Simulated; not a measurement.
# Scatterers in a linear Tc chain, part 5 of 5

Wanted: T(E), conductance and thermopower of the chain with each of a few defects.

DFT PBE, plane waves, PAW; relaxation of a chain's period (the session's first sound run).

So far, conductance of the junction (G₀): step 5 (the open system) 1.23.

### Step 9. The same system on other settings: output.transmission.temperature = 200.0

This step: DFT PBE, plane waves, PAW; transmission of a junction in a chain; changed: output.transmission.temperature = 200.0.

System of this step: linear Tc chain, one Tc replaced by Rh. The cell holds 12 atoms: 11 Tc and 1 Rh. Cell: a = 7.500 Å, b = 7.500 Å, c = 25.933 Å, α = 90.0°, β = 90.0°, γ = 90.0°. Regions: held atoms, 7 atoms (7 Tc); free atoms, 5 atoms (4 Tc and 1 Rh). Vacuum lies along a and b. The structure's axis is c.

The atoms of the transmission run (one Tc replaced by Rh) are kept and the input is varied, to see whether the result depends on it. The ELF is not written this time.

The input, input.yaml:

```yaml
crystal:
  lattice:
    - [7.5, 0.0, 0.0]
    - [0.0, 7.5, 0.0]
    - [0.0, 0.0, 25.9329557244]
  atoms:
    - { symbol: Tc, position: [0.5, 0.5, 0.0] }
    - { symbol: Tc, position: [0.5, 0.5, 0.083622541] }
    - { symbol: Tc, position: [0.5, 0.5, 0.167245081] }
    - { symbol: Tc, position: [0.5, 0.5, 0.250867622] }
    - { symbol: Tc, position: [0.5, 0.5, 0.3348655953], spin: -0.6 }
    - { symbol: Tc, position: [0.5, 0.5, 0.4135060293], spin: 0.99 }
    - { symbol: Rh, position: [0.5, 0.5, 0.5], spin: 0.21 }
    - { symbol: Tc, position: [0.5, 0.5, 0.5864939707], spin: 0.99 }
    - { symbol: Tc, position: [0.5, 0.5, 0.6651344047], spin: -0.6 }
    - { symbol: Tc, position: [0.5, 0.5, 0.749132378] }
    - { symbol: Tc, position: [0.5, 0.5, 0.832754919] }
    - { symbol: Tc, position: [0.5, 0.5, 0.916377459] }
magnetization:
  spin_polarized: true
kpoints:
  mp_grid: { grid: [1, 1, 5] }
scf:
  occupations: { method: fermi_dirac, width: 0.05 }
hamiltonian:
  xc: pbe
output:
  transmission:
    e_range: [-2, 2]
    de: 0.035
    kmesh: [1, 1]
    reduced_basis: true
    leads: [[11, 0]]
    temperature: 200.0
  dos: { projected: true, e_range: [-4, 3] }
  write_potential: true
  write_density: true
  volumetric_format: npy
```

Command:

```
dft run input.yaml --threads 4 --pin off --max-ram 8192MiB --backend cpu --events-out ev --progress --plain --runs-dir out
```

Numbers of over 12 decimals in the logs are rounded to 6 here.

The program printed:

```text
[...]
Crystal: 12 atoms, lattice volume = 1458.729 Å³
Basis set: ecut = 500 eV, 37159 PW (Γ)
Bands: 112, of which v1, the nominal top of the filled ones, is band 91 counted from 1 (90 counted from 0)
Symmetry: 16 space group operations
[...]
k-points: 3 of 5
[...]
Starting moments: Σ|m| = 3.39 μB on 5 of 12 sites
[...]
SCF iter   1: F=—  HF=-65741.379328 eV  |F-HF|=—  |Δ(HF+E_count)|=         —  Δρ=2.22e-2 (↑2.22e-2 ↓2.11e-2)  dr2=1.23e2  dr2_m=1.90e-1  M=0.465 μB ∫|m|=3.797 μB  β_m=0.30  ethr=3.10e-3  ⟨swp⟩=5.3  Hψ=2361  notcnv=0  defer=2
[...]
SCF iter  46: F=-65732.210478 eV  HF=-65732.210478 eV  |F-HF|=4.51e-10  |Δ(HF+E_count)|=   3.80e-9  Δρ=1.43e-7 (↑1.19e-7 ↓1.43e-7)  dr2=6.30e-10  dr2_m=1.61e-10  M=2.373 μB ∫|m|=14.061 μB  ethr=4.26e-12  ⟨swp⟩=1.0  Hψ=1924  notcnv=0
SCF 1 converged in 46 iterations: F = -65732.210478 eV  dr2 = 6.30e-10
[...]
transmission: 70 of 420 steps passed
transmission: 105 of 420 steps passed
[...]
transmission: 420 of 420 steps passed
Symmetry: 8 space group operations
k-points: 3 of 5 (time reversal used)
[...]
SCF iter   4: F=—  HF=-65732.219236 eV  |F-HF|=—  |Δ(HF+E_count)|=   2.95e-1  Δρ=1.10e-3 (↑6.65e-4 ↓1.10e-3)  dr2=2.74e-1  dr2_m=3.26e-3  M=2.342 μB ∫|m|=14.124 μB  ethr=5.49e-7  ⟨swp⟩=1.0  Hψ=2733  notcnv=0
[...]
SCF converged after 46 iterations
Magnetization: 2.3735 μB (92.1867 up, 89.8133 down)
Absolute magnetization: 14.0506 μB (∫|ρ↑−ρ↓|, with the PAW one-centre terms)
[...]
Per-site moments (μB) at R_I (Å): [(1.235593, 0.894539), (-1.104298, 0.894539), (0.537952, 0.894539), (0.226886, 0.894539), (-0.619622, 0.841244), (0.990685, 0.841244), (0.208411, 0.925256), (0.990685, 0.841244), (-0.619622, 0.841244), (0.226886, 0.894539), (0.537952, 0.894539), (-1.104298, 0.894539)]
Free energy (F): -65732.210478 eV
[...]
Internal energy: -65732.149406 eV  (E = F + TS)
E sigma→0 (E₀):  -65732.179942 eV
Entropy (-TS):   -0.061071 eV (-5.089 meV/atom)
Fermi energy:    -1.422765 eV
[...]
--- Band table (eV; the first three rows and the last of 6) ---
  k-point 0 ↑: bands = [... 87 lower, -1.8979, -1.7832, -1.7767, -1.6647, -1.6647, -1.1729, -1.1729, -1.1547, ... 17 higher]
  k-point 1 ↑: bands = [... 87 lower, -1.8488, -1.8419, -1.8419, -1.7939, -1.7870, -1.1693, -1.1491, -1.1398, ... 17 higher]
  k-point 2 ↑: bands = [... 87 lower, -1.8580, -1.8203, -1.8125, -1.7504, -1.5962, -1.3913, -1.3276, -1.1390, ... 17 higher]
  k-point 2 ↓: bands = [... 87 lower, -1.8113, -1.7796, -1.6402, -1.3132, -1.2053, -1.1952, -0.9983, -0.9903, ... 17 higher]
--- Transmission ---
  basis      : 593 plane waves across, 35 finite elements along
  points     : 1, standing for a mesh of 1 x 1
[...]
channels       : 2.000000e0 up, 2.000000e0 down
    conductance    : none, the energies end too early or step too widely for 200 K: set another output.transmission.e_range or a lower de, or, where they end at an eighth of basis.ecutwfc, a higher one
  junction   : crystal 0 to crystal 0, 0.54 to 22.14 Å
    transmission   : 9.712372e-1 up, 1.486128e0 down
[...]
```

The job ended after 10 min (4 threads of Arm Neoverse V2, shared host; peak memory 5.9 GiB).

Numbers from this step:

| Property | Result |
| --- | --- |
| energy at zero smearing | -65732.1799 eV |
| total moment | 2.373 μB |
| absolute moment | 14.05 μB |

The transmission by energy, zero at the Fermi level:

| energy (eV) | spin up | spin down |
| --- | --- | --- |
| -2.000 | 0.686 | 0.734 |
| -1.895 | 0.629 | 0.606 |
| -1.790 | 1.36 | 0.473 |
| -1.685 | 0.498 | 0.296 |
| -1.615 | 0.239 | 1.11 |
| -1.510 | 0.162 | 0.356 |
| -1.405 | 1.31 | 0.804 |
| -1.300 | 2.49 | 0.907 |
| -1.195 | 2.52 | 0.732 |
| -1.090 | 2.57 | 0.669 |
| -0.985 | 2.62 | 0.826 |
| -0.950 | 2.62 | 0.859 |
| -0.915 | 2.61 | 0.905 |
| -0.810 | 2.53 | 1.13 |
| -0.705 | 2.37 | 1.62 |
| -0.600 | 2.13 | 1.09 |
| -0.495 | 1.73 | 1.86 |
| -0.390 | 1.93 | 2.07 |
| -0.355 | 2.12 | 2.09 |
| -0.285 | 2.07 | 2.14 |
| -0.250 | 1.06 | 2.18 |
| -0.215 | 1.04 | 1.29 |
| -0.110 | 0.996 | 1.40 |
| -0.005 | 0.971 | 1.49 |
| 0.100 | 0.963 | 1.57 |
| 0.205 | 1.27 | 2.16 |
| 0.310 | 1.51 | 4.17 |
| 0.345 | 1.55 | 4.39 |
| 0.380 | 1.59 | 4.04 |
| 0.415 | 1.58 | 3.85 |
| 0.485 | 1.24 | 4.05 |
| 0.590 | 1.64 | 2.25 |
| 0.695 | 1.37 | 1.90 |
| 0.800 | 1.38 | 2.01 |
| 0.905 | 1.61 | 2.10 |
| 1.010 | 2.20 | 2.98 |
| 1.115 | 2.32 | 3.06 |
| 1.185 | 2.39 | 3.08 |
| 1.290 | 2.50 | 3.09 |
| 1.395 | 2.62 | 3.10 |
| 1.500 | 2.75 | 3.12 |
| 1.605 | 2.88 | 3.14 |
| 1.710 | 2.99 | 3.18 |
| 1.815 | 3.08 | 3.21 |
| 1.885 | 3.12 | 3.23 |

Table of open channels of the lead by energy, zero at the Fermi level:

| energy (eV) | spin up | spin down |
| --- | --- | --- |
| -2.00 | 3 | 1 |
| -1.90 | 3 | 3 |
| -1.79 | 4 | 3 |
| -1.69 | 2 | 4 |
| -1.58 | 2 | 4 |
| -1.48 | 1 | 4 |
| -1.37 | 3 | 4 |
| -1.23 | 3 | 3 |
| -1.12 | 3 | 3 |
| -1.02 | 3 | 3 |
| -0.92 | 3 | 3 |
| -0.81 | 3 | 3 |
| -0.70 | 3 | 3 |
| -0.60 | 3 | 3 |
| -0.49 | 3 | 3 |
| -0.39 | 3 | 3 |
| -0.28 | 4 | 3 |
| -0.18 | 2 | 2 |
| -0.07 | 2 | 2 |
| -0.01 | 2 | 2 |
| 0.07 | 4 | 4 |
| 0.17 | 6 | 4 |
| 0.28 | 6 | 6 |
| 0.38 | 6 | 6 |
| 0.48 | 5 | 6 |
| 0.59 | 5 | 5 |
| 0.69 | 3 | 5 |
| 0.80 | 3 | 3 |
| 0.91 | 3 | 3 |
| 1.01 | 4 | 4 |
| 1.11 | 4 | 4 |
| 1.22 | 4 | 4 |
| 1.36 | 4 | 4 |
| 1.47 | 4 | 4 |
| 1.57 | 4 | 4 |
| 1.68 | 4 | 4 |
| 1.78 | 4 | 4 |
| 1.89 | 4 | 4 |
| 1.99 | 4 | 4 |

It took 10 min against 8 min for the run it varies; the program gives no conductance for this window, step and temperature, so that result is lost.

The total moment, absolute moment, transmission at the energy nearest the Fermi level, spin up and transmission at the energy nearest the Fermi level, spin down stay within 0.2 % plus 0.001 of the run it varies.

### Step 10. What came out

```yaml
conductance_of_the_perfect_wire: 6.00 G₀
conductance_one_tc_replaced_by_rh: 1.23 G₀ (one error term of 66 %, so a rough value at best)
thermopower_one_tc_replaced_by_rh: -2.05 μV/K (rough, as the conductance is)
spin_polarisation_of_t_at_the_fermi_level_one_tc_replaced_by_rh: -21.1 %
```

In words: Summed over the computed window, 53 % of the lead's open channels pass the defect; the conductance at 300 K is 1.23 G₀. With one Tc replaced by Rh, 50 % of the conductance of that run's own lead (2.46 G₀) is left, but 21 % of the perfect wire's own run (6.00 G₀): the two leads differ, so the share is not well defined. The transmission with two Tc replaced by Hf, 2 periods apart was not obtained (crashed). Transport is coherent and elastic here: the atoms are frozen, so scattering by vibrations plays no part. In 1 junction run the lead taken from the cell conducts 2.46 G₀ against 6.00 G₀ for the perfect chain's own run, a sign of another magnetic state or a shifted level there. The free region is short: held atoms still bear up to 1.7 eV/Å after a relaxation, and in that cell it isn't centred on the defect. Spin-orbit coupling is left out, which matters for the bands of heavy atoms. No search over magnetic orders was made; another may lie lower. In 2 runs the program finds the step of the lead's Hamiltonian too large, so longer leads may change the transmission. One term of the program's error estimate for a conductance, of a junction or of the perfect wire, reaches 66 % in this session. The lead's cell of one atom keeps the chain straight and evenly spaced; a zigzag or dimerised form may lie lower.

[Logs are printed without paths, hosts, clocks, repeated set-up lines and the standing remarks that a program may print on its own settings, such as how far it seeks lower states.]

[Hosts, paths, dates, database ids (printed as entryN), source tags and the programs' standing remarks are cut or masked in the printed files.]
